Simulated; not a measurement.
# Lattice dynamics of NaWO3 (Pm-3m)

How does NaWO3 (Pm-3m) vibrate, and is this structure a minimum?

Program: an electronic-structure code. Level of theory: DFT PBEsol, scalar-relativistic, plane waves, PAW; PAW set soft_1. Results are calculated unless marked as measured.

The database entry behind the starting cell is an old determination (1949), so it need not match the best structure at ambient conditions.

## 1. Starting point

Symmetry: Pm-3m, No. 221, cubic system. The conventional cell has a = 3.860 Å, b = 3.860 Å, c = 3.860 Å, α = 90.00°, β = 90.00°, γ = 90.00°. Nearest to Na lie 12 O at 2.73 Å. W has 6 O at 1.93 Å nearest. Nearest to O lie 2 W at 1.93 Å and 4 Na at 2.73 Å. Farther neighbours and most contacts between anions are not listed.

## 2. Relaxation

The cell and atoms are relaxed, since residual forces and stress would shift the frequencies.

input.yaml

```yaml
crystal:
  lattice:
    - [3.86, 3.86, 0.0]
    - [3.86, 0.0, 3.86]
    - [3.86, 0.0, -3.86]
  atoms:
    - { symbol: Na, position: [0.0, 0.0, 0.0] }
    - { symbol: Na, position: [0.0, 0.5, 0.5] }
    - { symbol: W, position: [0.5, 0.25, 0.75] }
    - { symbol: W, position: [0.5, 0.75, 0.25] }
    - { symbol: O, position: [0.5, 0.0, 0.0] }
    - { symbol: O, position: [0.5, 0.5, 0.5] }
    - { symbol: O, position: [0.5, 0.0, 0.5] }
    - { symbol: O, position: [0.5, 0.5, 0.0] }
    - { symbol: O, position: [0.0, 0.5, 0.0] }
    - { symbol: O, position: [0.0, 0.0, 0.5] }
kpoints:
  mp_grid: { grid: [10, 10, 10] }
hamiltonian:
  xc: pbesol
  pseudopotentials: { kind: paw, paw: { folder: soft_1 }, xc_functional: pbe }
scf:
  occupations: { method: gaussian, width: 0.1 }
output:
  forces: true
  stress: true
  eigenvalues: true
relax:
  adjacent_minimum: "off"
  f_tol: 0.005
  max_steps: 80
  cell: { stress_tol: 0.05 }
```

On the command line:

```console
> dft run input.yaml --threads 4 --pin off --max-ram 10240MiB --backend cpu --events-out ev --progress --plain --runs-dir out
```

Numbers of over 12 decimals in the logs are rounded to 6 here.

The log of the run:

```text
Engine: dft, x86_64-unknown-linux-gnu
Pseudopotentials: kind: paw
Pseudopotential: Na, paw, valence charge 9, recommended cutoff 420 eV (normal), soft_1/Na.paw
Pseudopotential: W, paw, valence charge 14, recommended cutoff 420 eV (normal), soft_1/W.paw
Pseudopotential: O, paw, valence charge 6, recommended cutoff 420 eV (normal), soft_1/O.paw
Functional definition: PBEsol
  exchange = pbesol_x
  correlation = pbesol_c
Crystal: 10 atoms, lattice volume = 115.025 Å³
Basis set: ecut = 420 eV, 2229 PW (Γ), exchange–correlation on 80×80×80 points (8 copies of the dense FFT grid, shifted against one another)
Bands: 51, of which v1, the nominal top of the filled ones, is band 41 counted from 1 (40 counted from 0)
Symmetry: 96 space group operations
Space group: Pm-3m (ITA 221), of the structure as read, at distance tolerance 4.9e-5 Å
k-points: 47 of 1000
Non-local potential: Na, projectors of the file, l = 0: 3, l = 1: 2, l = 2: 1
Non-local potential: W, projectors of the file, l = 0: 3, l = 1: 2, l = 2: 2, l = 3: 1
Non-local potential: O, projectors of the file, l = 0: 2, l = 1: 2, l = 2: 1
PAW form: soft (Blöchl's): semilocal exchange-correlation on the pseudo side does not see the compensation charge
PAW frozen core: Na, regenerated for the run's functional, and the local potential with it (the file was generated under x = pbe(κ = 0.804, μ = 0.219515), c = pbe(β = 0.066725))
PAW frozen core: W, regenerated for the run's functional, and the local potential with it (the file was generated under x = pbe(κ = 0.804, μ = 0.219515), c = pbe(β = 0.066725))
PAW frozen core: O, regenerated for the run's functional, and the local potential with it (the file was generated under x = pbe(κ = 0.804, μ = 0.219515), c = pbe(β = 0.066725))
PAW one-centre angular grid: Na, 110 points (default); XC on 64 Gauss nodes
PAW one-centre angular grid: W, 590 points (default); XC on 64 Gauss nodes
PAW one-centre angular grid: O, 110 points (default); XC on 64 Gauss nodes
Initial density: superposition of atomic densities (chi_scale 0.1, normalization cell, long waves kept (reshape's long-wave potential 0.01 eV rms))
Initial wavefunctions: pseudopotential atomic-orbital guess
Functional: x = pbesol(κ = 0.804, μ = 0.123457), c = pbesol(β = 0.046)
SCF iter   1: F=—  HF=-26841.070315 eV  |F-HF|=—  |Δ(HF+E_count)|=         —  Δρ=8.99e-2  dr2=8.22e0  ethr=3.10e-3  ⟨swp⟩=6.1  Hψ=8486  notcnv=0  defer=5
preconditioner: auto → Kerker (q_TF=auto, 2.579 Å⁻¹)  [metal: Δε(μ)=0.024 eV  Ē_g=12.961 eV  σ=0.100 eV  W_gap=0.13  n_scr=26 (ndim 8)  ℏωp=24.5 eV  f_vac=0.000  D(μ)=2.54/eV (n_scr^D=14)]
SCF iter   2: F=—  HF=-26839.205028 eV  |F-HF|=—  |Δ(HF+E_count)|=    1.87e0  Δρ=4.50e-2  dr2=2.51e0  ethr=3.10e-3  ⟨swp⟩=2.3  Hψ=4928  notcnv=0  defer=161
SCF iter   3: F=—  HF=-26838.530726 eV  |F-HF|=—  |Δ(HF+E_count)|=   6.74e-1  Δρ=1.04e-2  dr2=1.97e-1  ethr=3.06e-3  ⟨swp⟩=2.4  Hψ=4022  notcnv=0  defer=161
SCF iter   4: F=—  HF=-26838.471317 eV  |F-HF|=—  |Δ(HF+E_count)|=   5.94e-2  Δρ=3.60e-3  dr2=2.26e-2  ethr=2.40e-4  ⟨swp⟩=2.1  Hψ=4293  notcnv=0  defer=167
SCF iter   5: F=—  HF=-26838.464848 eV  |F-HF|=—  |Δ(HF+E_count)|=   6.47e-3  Δρ=9.19e-4  dr2=1.39e-3  ethr=2.76e-5  ⟨swp⟩=2.2  Hψ=3116  notcnv=0  defer=167
SCF iter   6: F=—  HF=-26838.464943 eV  |F-HF|=—  |Δ(HF+E_count)|=   9.53e-5  Δρ=3.06e-4  dr2=1.45e-4  ethr=1.70e-6  ⟨swp⟩=2.0  Hψ=3705  notcnv=0  defer=167
SCF iter   7: F=—  HF=-26838.465061 eV  |F-HF|=—  |Δ(HF+E_count)|=   1.18e-4  Δρ=9.34e-5  dr2=1.55e-5  ethr=1.77e-7  ⟨swp⟩=2.0  Hψ=3773  notcnv=0  defer=167
SCF iter   8: F=—  HF=-26838.465103 eV  |F-HF|=—  |Δ(HF+E_count)|=   4.12e-5  Δρ=2.70e-5  dr2=1.18e-6  ethr=1.89e-8  ⟨swp⟩=2.0  Hψ=3477  notcnv=0  defer=167
SCF iter   9: F=-26838.465103 eV  HF=-26838.465103 eV  |F-HF|=3.85e-8  |Δ(HF+E_count)|=   5.30e-7  Δρ=6.22e-6  dr2=3.29e-8  ethr=1.22e-10  ⟨swp⟩=10.2  Hψ=10899  notcnv=0
SCF 1 converged in 9 iterations: F = -26838.465103 eV  dr2 = 3.29e-8
  greatest PAW one-centre occupation: 1.000 electrons in one spin orbital (limit 2), on the W atom at site 3 (counted from 0), in its partial waves of l = 0
relax step   1: F+E_penalty+E_count = -26838.46510316 eV  Δ(F+E_penalty+E_count) = +0.000e0 eV  max|allowed force component| = 7.755e-27 eV/Å  Δτ_max = 0.0000 Å  P = +2.768 GPa  Ω = 115.025 Å³  (9 SCF iters, dr2 threshold 1.00e-7 eV, accepted)
Crystal: 10 atoms, lattice volume = 116.467 Å³
Initial density: handed on by an earlier stage of this run
Initial wavefunctions: those handed on with the density
iter 1 solved again at ethr=4.59e-6 eV; its pass at ethr=3.10e-3 eV (dr2=3.76e-3 eV) is discarded
SCF iter   1: F=—  HF=-26838.474183 eV  |F-HF|=—  |Δ(HF+E_count)|=         —  Δρ=2.16e-3  dr2=3.76e-3  ethr=4.59e-6  ⟨swp⟩=1.1  Hψ=9786  notcnv=0
preconditioner: auto → LDOS  [metal: Δε(μ)=0.024 eV  Ē_g=15.366 eV  σ=0.100 eV  W_gap=0.14  n_scr=26 (ndim 8)  ℏωp=27.1 eV  f_vac=0.039  D(μ)=2.55/eV (n_scr^D=14)  β→1.0]
SCF iter   2: F=—  HF=-26838.473873 eV  |F-HF|=—  |Δ(HF+E_count)|=   3.09e-4  Δρ=1.91e-3  dr2=2.57e-3  ethr=4.59e-6  ⟨swp⟩=2.0  Hψ=3834  notcnv=0
SCF iter   3: F=—  HF=-26838.473118 eV  |F-HF|=—  |Δ(HF+E_count)|=   7.55e-4  Δρ=1.01e-4  dr2=9.18e-6  ethr=3.14e-6  ⟨swp⟩=2.0  Hψ=3500  notcnv=0
SCF iter   4: F=—  HF=-26838.473150 eV  |F-HF|=—  |Δ(HF+E_count)|=   3.19e-5  Δρ=1.69e-5  dr2=1.73e-7  ethr=1.22e-9  ⟨swp⟩=6.9  Hψ=9431  notcnv=0
SCF iter   5: F=-26838.473150 eV  HF=-26838.473150 eV  |F-HF|=6.18e-9  |Δ(HF+E_count)|=   8.88e-9  Δρ=5.04e-6  dr2=1.52e-8  ethr=2.11e-10  ⟨swp⟩=2.0  Hψ=7572  notcnv=0
the search or the solves at the SCF's close seem to have found levels that the self-consistency loop had missed (the run counts 1). By its estimate they hold under 1e-12 electrons; where the run keeps them, the occupations were computed again with them
SCF 2 converged in 5 iterations: F = -26838.473150 eV  dr2 = 1.52e-8
relax step   2: F+E_penalty+E_count = -26838.47315030 eV  Δ(F+E_penalty+E_count) = -8.047e-3 eV  max|allowed force component| = 7.760e-27 eV/Å  Δτ_max = 0.0000 Å  P = -0.166 GPa  Ω = 116.467 Å³  energy of the carried Pulay correction = -3.519e-3 eV  (5 SCF iters, dr2 threshold 1.00e-6 eV, accepted)
Crystal: 10 atoms, lattice volume = 116.384 Å³
iter 1 solved again at ethr=1.91e-8 eV; its pass at ethr=3.10e-3 eV (dr2=1.57e-5 eV) is discarded
SCF iter   1: F=—  HF=-26838.473370 eV  |F-HF|=—  |Δ(HF+E_count)|=         —  Δρ=1.21e-4  dr2=1.16e-5  ethr=1.91e-8  ⟨swp⟩=2.0  Hψ=9378  notcnv=0
preconditioner: auto → LDOS  [metal: Δε(μ)=0.024 eV  Ē_g=15.377 eV  σ=0.100 eV  W_gap=0.13  n_scr=26 (ndim 8)  ℏωp=27.1 eV  f_vac=0.039  D(μ)=2.56/eV (n_scr^D=14)  β→1.0]
SCF iter   2: F=—  HF=-26838.473397 eV  |F-HF|=—  |Δ(HF+E_count)|=   2.69e-5  Δρ=1.06e-4  dr2=7.79e-6  ethr=1.41e-8  ⟨swp⟩=2.0  Hψ=3868  notcnv=0
SCF iter   3: F=-26838.473394 eV  HF=-26838.473394 eV  |F-HF|=1.06e-8  |Δ(HF+E_count)|=   2.31e-6  Δρ=5.70e-6  dr2=2.88e-8  ethr=8.40e-11  ⟨swp⟩=3.9  Hψ=10226  notcnv=0
SCF 3 converged in 3 iterations: F = -26838.473394 eV  dr2 = 2.88e-8
relax step   3: F+E_penalty+E_count = -26838.47339426 eV  Δ(F+E_penalty+E_count) = -2.440e-4 eV  max|allowed force component| = 1.113e-29 eV/Å  Δτ_max = 0.0000 Å  P = -0.004 GPa  Ω = 116.384 Å³  energy of the carried Pulay correction = -3.319e-3 eV  (3 SCF iters, dr2 threshold 6.89e-8 eV, accepted)
[...]
relax step   4: F+E_penalty+E_count = -26838.47720667 eV  Δ(F+E_penalty+E_count) = -3.812e-3 eV  max|allowed force component| = 2.534e-28 eV/Å  Δτ_max = 0.0000 Å  P = +0.054 GPa  Ω = 116.384 Å³  stress off target by 5.35e-2 GPa  SCF on the basis re-selected at this cell (its energy is not comparable with the rows above)  (5 SCF iters)
[...]
relax step   5: F+E_penalty+E_count = -26838.47714570 eV  Δ(F+E_penalty+E_count) = +6.097e-5 eV  max|allowed force component| = 1.327e-29 eV/Å  Δτ_max = 0.0000 Å  P = +0.001 GPa  Ω = 116.412 Å³  energy of the carried Pulay correction = -6.555e-5 eV  (3 SCF iters, dr2 threshold 7.16e-9 eV, accepted)
iter 1 solved again at ethr=5.86e-8 eV; its pass at ethr=3.10e-3 eV (dr2=4.81e-5 eV) is discarded
SCF iter   1: F=—  HF=-26838.477117 eV  |F-HF|=—  |Δ(HF+E_count)|=         —  Δρ=1.80e-6  dr2=3.05e-9  ethr=5.86e-8  ⟨swp⟩=3.7  Hψ=14694  notcnv=0
eigensolver tolerance schedule: the retry pair's looser diagonalisation over-reported the residual by 15762.48 of it (diagonalisation noise at 0.42 of the residual, at the tolerance the schedule requests for it); recorded, not acted on — ethr = c·dr2/N_el stays at c = 1.0e-1
SCF iter   2: F=—  HF=-26838.477146 eV  |F-HF|=—  |Δ(HF+E_count)|=   2.84e-5  Δρ=1.37e-6  dr2=1.06e-9  ethr=3.72e-12  ⟨swp⟩=3.7  Hψ=6238  notcnv=0
SCF iter   3: F=-26838.477146 eV  HF=-26838.477146 eV  |F-HF|=1.82e-11  |Δ(HF+E_count)|=  2.55e-11  Δρ=3.47e-7  dr2=7.30e-11  ethr=1.00e-12  ⟨swp⟩=5.2  Hψ=10423  notcnv=0
SCF 6 converged in 3 iterations: F = -26838.477146 eV  dr2 = 7.30e-11
relax step   6: F+E_penalty+E_count = -26838.47714570 eV  Δ(F+E_penalty+E_count) = -1.099e-9 eV  max|allowed force component| = 4.757e-28 eV/Å  Δτ_max = 0.0000 Å  P = +0.001 GPa  Ω = 116.412 Å³  stress off target by 8.33e-4 GPa  SCF on the basis re-selected at this cell (its energy is not comparable with the rows above)  (3 SCF iters)
basis re-selected at this cell: Δ(F+E_penalty+E_count) = -1.099e-9 eV, ΔP = +0.000 GPa vs the last step (what re-selecting the basis moved, of the pressure what is left beyond the Pulay correction that the steps carried, after the strain that the cell walked since its last selection, with what the two solves' SCF thresholds leave and, on support functions, any second-order correction that the steps lacked; it is no m [...]
SCF converged after 3 iterations
Free energy (F): -26838.477146 eV
Harris-Foulkes:  -26838.477146 eV  (|F-HF|=1.82e-11)
Internal energy: -26838.464361 eV  (E = F + TS)
E sigma→0 (E₀):  -26838.470753 eV
Entropy (-TS):   -0.012785 eV (-1.278 meV/atom)
Fermi energy:    10.951226 eV
--- Per-component energies (eV) ---
  E_band       = -839.479458
  E_kinetic    = 2074.610958
  E_local      = -6432.248294  (includes V_loc(G=0)·N_el)
  E_nonlocal   = 828.891795
  E_hartree    = 2284.712985
  E_xc         = -1026.395622
  E_vxc        = -1097.482544  (∫ρ·V_xc dr)
  E_paw        = -18410.711572  (= ΣΔE_a)
  E_vpaw       = -782.682586  (= ΣTr[D̂ρ^β])
  E_aug_tail   = 0.004968  (compensation charges beyond the density's cutoff)
  E_ewald      = -6158.094410
  E_core_change = 0.764831  (= ΣΔE_core)
  E_smearing   = -0.012785  (= −TS)
  E_closure    = -0.000000  (closes the sum)
  Σ components = -26838.477146   (vs F -26838.477146, Δ=0.00e0)
--- Forces (eV/Å), atoms counted from 1 ---
  atom   1  Na     0.00000000     0.00000000     0.00000000
  atom   2  Na     0.00000000    -0.00000000     0.00000000
  atom   3  W      0.00000000     0.00000000     0.00000000
  atom   4  W      0.00000000     0.00000000     0.00000000
  atom   5  O      0.00000000     0.00000000     0.00000000
  atom   6  O      0.00000000     0.00000000     0.00000000
  atom   7  O      0.00000000     0.00000000     0.00000000
  atom   8  O      0.00000000    -0.00000000    -0.00000000
  atom   9  O      0.00000000     0.00000000     0.00000000
  atom  10  O      0.00000000     0.00000000     0.00000000
  max |Σ_I F_I| component: 6.28e-28 eV/Å
--- Stress (GPa, compression-positive) ---
        0.000833       0.000000       0.000000
       -0.000000       0.000833       0.000000
       -0.000000      -0.000000       0.000833
  P = ⅓ Tr σ = 0.0008 GPa (0.008 kbar)
--- Band table (eV; the first three rows and the last of 47) ---
  k-point 0: bands = [... 37 lower, 8.0888, 8.0888, 8.0888, 9.4853, 9.4853, 9.4853, 13.1904, 14.0269, ... 6 higher]
  k-point 1: bands = [... 37 lower, 8.0335, 8.0335, 8.0566, 9.6727, 9.7119, 9.7119, 13.3442, 13.8953, ... 6 higher]
  k-point 2: bands = [... 37 lower, 7.8786, 7.8786, 7.9642, 10.1036, 10.2348, 10.2348, 13.5346, 13.6614, ... 6 higher]
  k-point 46: bands = [... 37 lower, 6.5466, 7.2353, 7.7017, 10.8042, 11.7082, 12.6555, 12.6659, 12.9478, ... 6 higher]
--- Relaxed structure (4 steps of the walk, 4 accepted, 2 SCFs on fresh bases) ---
  F+E_penalty+E_count = -26838.47714570 eV   max|allowed force component| = 4.757e-28 eV/Å   (the final SCF, on the basis selected at the relaxed cell)
  cell:  # Å, volume = 116.4115 Å³
    - [3.875449, 3.875449, 0]
    - [3.875449, 0, 3.875449]
    - [3.875449, 0, -3.875449]
  atoms:
    - { symbol: Na, position: [0, 0, 0] }
    - { symbol: Na, position: [0, 0.5, 0.5] }
    - { symbol: W, position: [0.5, 0.25, 0.75] }
    - { symbol: W, position: [0.5, 0.75, 0.25] }
    - { symbol: O, position: [0.5, 0, 0] }
    - { symbol: O, position: [0.5, 0.5, 0.5] }
    - { symbol: O, position: [0.5, 0.0, 0.5] }
    - { symbol: O, position: [0.5, 0.5, 0.0] }
    - { symbol: O, position: [0, 0.5, 0.0] }
    - { symbol: O, position: [0, 0.0, 0.5] }
```

Wall time 11 s (4 threads of Intel Xeon 6975P-C (Granite Rapids), shared host); peak memory 0.65 GiB.

The steps of the relaxation:

| step | energy less that of the first step (eV) | largest force component (eV/Å) | pressure (GPa) | volume (Å³) |
| --- | --- | --- | --- | --- |
| 1 | 0.0000 | 0.0000 | 2.77 | 115.02 |
| 2 | -0.0080 | 0.0000 | -0.17 | 116.47 |
| 3 | -0.0083 | 0.0000 | 0.00 | 116.38 |
| 4* | -0.0121 | 0.0000 | 0.05 | 116.38 |
| 5 | -0.0120 | 0.0000 | 0.00 | 116.41 |
| 6* | -0.0120 | 0.0000 | 0.00 | 116.41 |

Relaxation steps marked * repeat the geometry before them on a plane-wave basis chosen anew for their cell, so energy and pressure can jump there.

Forces are held to the 96 operations that the run works with; a distortion that breaks them can't arise in this run.

| cell as run | before | after | change |
| --- | --- | --- | --- |
| a (Å) | 5.459 | 5.481 | +0.4 % |
| b (Å) | 5.459 | 5.481 | +0.4 % |
| c (Å) | 5.459 | 5.481 | +0.4 % |
| volume (Å³/atom) | 11.50 | 11.64 | +1.2 % |

Final coordinates:

```xyz
10
Lattice="3.8754 3.8754 0.0000 3.8754 0.0000 3.8754 3.8754 0.0000 -3.8754" Properties=species:S:1:pos:R:3 pbc="T T T"
Na    0.0000    0.0000    0.0000
Na    3.8754    0.0000    0.0000
W     5.8132    1.9377   -1.9377
W     5.8132    1.9377    1.9377
O     1.9377    1.9377    0.0000
O     5.8132    1.9377    0.0000
O     3.8754    1.9377   -1.9377
O     3.8754    1.9377    1.9377
O     1.9377    0.0000    1.9377
O     1.9377    0.0000   -1.9377
```

This step gave:

```
pressure          : 8.33e-4 GPa
volume per atom   : 11.64 Å³
gap on the k-mesh : 0 eV
```

In this step the volume went from 11.50 to 11.64 Å³/atom.

## 3. Relaxing to small forces for the phonons

Phonons need a cell at rest on their own settings, so the relaxation is repeated with tight tolerances on forces and stress on the k mesh and occupations of the first response run.

Changes to input.yaml since step 2:

```diff
@@ -2,5 +2,5 @@
   lattice:
-    - [3.86, 3.86, 0.0]
-    - [3.86, 0.0, 3.86]
-    - [3.86, 0.0, -3.86]
+    - [3.8754489688, 3.8754489688, 0.0]
+    - [3.8754489688, 0.0, 3.8754489688]
+    - [3.8754489688, 0.0, -3.8754489688]
   atoms:
@@ -17,3 +17,3 @@
 kpoints:
-  mp_grid: { grid: [10, 10, 10] }
+  mp_grid: { grid: [12, 12, 12] }
 hamiltonian:
@@ -22,3 +22,3 @@
 scf:
-  occupations: { method: gaussian, width: 0.1 }
+  occupations: { method: methfessel_paxton, width: 0.2 }
 output:
@@ -27,6 +27,10 @@
   eigenvalues: true
+  write_density: true
+  write_potential: true
+  elf: true
+  volumetric_format: npy
 relax:
   adjacent_minimum: "off"
-  f_tol: 0.005
-  max_steps: 80
-  cell: { stress_tol: 0.05 }
+  f_tol: 0.001
+  max_steps: 60
+  cell: { stress_tol: 0.01 }
```

The log of the run:

```text
[...]
Crystal: 10 atoms, lattice volume = 116.412 Å³
Basis set: ecut = 420 eV, 2229 PW (Γ), exchange–correlation on 80×80×80 points (8 copies of the dense FFT grid, shifted against one another)
Bands: 51, of which v1, the nominal top of the filled ones, is band 41 counted from 1 (40 counted from 0)
Symmetry: 96 space group operations
[...]
k-points: 72 of 1728
[...]
- { symbol: Na, position: [0.0, 0.500000, 0.500000] }
    - { symbol: W, position: [0.500000, 0.250000, 0.750000] }
    - { symbol: W, position: [0.500000, 0.750000, 0.250000] }
    - { symbol: O, position: [0.500000, 0.0, 0.0] }
    - { symbol: O, position: [0.500000, 0.500000, 0.500000] }
    - { symbol: O, position: [0.500000, 0.0, 0.500000] }
    - { symbol: O, position: [0.500000, 0.500000, 0.0] }
    - { symbol: O, position: [0.0, 0.500000, 0.0] }
    - { symbol: O, position: [0.0, 0.0, 0.500000] }
[key lines of the parts left out:]
SCF converged after 6 iterations
Free energy (F): -26838.472568 eV
Fermi energy:    11.012400 eV
P = ⅓ Tr σ = -0.0066 GPa (-0.066 kbar)
```

The job ended after 7.2 s (4 threads; peak memory 0.73 GiB; 27 s of CPU time).

Little changed from the start: no atom moved by 0.005 Å and no cell edge by 0.1 %.

This step gave:

| Property | Result |
| --- | --- |
| pressure | -0.006558 GPa |

Valence density in the bc plane at fractional x = 0.500, with atoms of W and O within 0.2 Å of it. It is the smooth field of the valence electrons, not physical close to the nuclei.

Values in e/Å³, 15 rows by 15 columns, each cell a mean:
```
5.7 2.8 0.9 0.5 0.5 0.9 2.7 5.7 4.3 1.3 0.3 0.2 0.3 1.2 4.2
1.7 1.2 1.3 2.2 2.2 1.3 1.2 1.7 1.3 0.5 0.2 0.1 0.1 0.5 1.2
0.5 0.9 3.0 5.1 5.1 3.1 0.9 0.5 0.3 0.2 0.1 0.0 0.1 0.1 0.3
0.3 1.0 4.0 5.5 5.5 4.1 1.1 0.3 0.2 0.1 0.0 0.0 0.0 0.1 0.2
0.5 0.9 2.9 5.0 5.0 3.0 0.9 0.5 0.3 0.2 0.1 0.0 0.1 0.2 0.3
1.8 1.3 1.2 2.1 2.1 1.3 1.2 1.8 1.4 0.5 0.2 0.1 0.2 0.5 1.3
5.8 2.9 0.9 0.5 0.5 0.9 2.7 5.8 4.4 1.4 0.3 0.2 0.3 1.3 4.3
7.5 3.5 0.8 0.3 0.2 0.8 3.3 7.5 5.8 1.8 0.5 0.3 0.5 1.7 5.7
3.3 1.6 0.4 0.1 0.1 0.4 1.5 3.3 2.7 1.2 0.9 1.1 0.9 1.2 2.7
0.8 0.4 0.2 0.1 0.1 0.2 0.4 0.8 0.9 1.3 3.0 4.1 3.1 1.3 0.9
0.3 0.1 0.1 0.0 0.0 0.1 0.1 0.2 0.5 2.1 5.0 5.5 5.1 2.2 0.5
0.3 0.1 0.1 0.0 0.0 0.1 0.1 0.3 0.5 2.1 5.0 5.5 5.1 2.2 0.5
0.8 0.5 0.2 0.1 0.1 0.2 0.4 0.8 0.9 1.2 2.9 4.0 3.0 1.3 0.9
3.5 1.6 0.5 0.1 0.1 0.4 1.6 3.5 2.9 1.3 0.9 1.0 0.9 1.2 2.8
7.6 3.5 0.8 0.3 0.3 0.8 3.3 7.5 5.8 1.8 0.5 0.3 0.5 1.7 5.7
```
Columns run along b (5.5 Å), rows up along c (5.5 Å). Atoms in or near the plane, at fractional coordinates: W at (0.25, 0.75), W at (0.75, 0.25), O at (0.00, 0.00), O at (0.50, 0.50), O at (0.00, 0.50), O at (0.50, 0.00).

Electrostatic potential energy in the bc plane at fractional x = 0.500, with atoms of W and O within 0.2 Å of it. With pseudopotentials it is smooth inside the atoms' cores, unlike the true potential.

Ten even steps from '0' (-37 eV) to '9' (14 eV), each cell a mean:
```
037777312699972
564224657999997
851001589999999
840000489999999
851001589999999
564224656999996
037777301699972
028998200588851
269999623654563
899999987410147
999999997200027
999999997200027
899999987410147
259999623654563
028998200588850
```
Columns run along b (5.5 Å; values clipped at the 3rd and 97th percentile), rows up along c (5.5 Å). Atoms in or near the plane, at fractional coordinates: W at (0.25, 0.75), W at (0.75, 0.25), O at (0.00, 0.00), O at (0.50, 0.50), O at (0.00, 0.50), O at (0.50, 0.00).

ELF in the bc plane at fractional x = 0.500, with atoms of W and O within 0.2 Å of it. It is the smooth field of the valence electrons, not physical close to the nuclei.

Ten even steps from '0' (0.01) to '9' (0.79), each cell a mean:
```
795225978951598
963663699830389
436767345300035
138338411000001
436776345310035
963663699830389
796225978951598
598228957941497
997217999634369
874003785368735
210000122673662
220000222673762
874004786368635
997217999633369
498228957941497
```
Columns run along b (5.5 Å), rows up along c (5.5 Å). Atoms in or near the plane, at fractional coordinates: W at (0.25, 0.75), W at (0.75, 0.25), O at (0.00, 0.00), O at (0.50, 0.50), O at (0.00, 0.50), O at (0.50, 0.00).

The forces vanish by symmetry and the pressure is -0.007 GPa, within the tolerances set. The cell now holds 11.64 Å³/atom.

[end of part 1 of 2]

[Logs are printed without paths, hosts, clocks, repeated set-up lines and the standing remarks that a program may print on its own settings, such as how far it seeks lower states.]

[Hosts, paths, dates, database ids (printed as entryN), source tags and the programs' standing remarks are cut or masked in the printed files.]
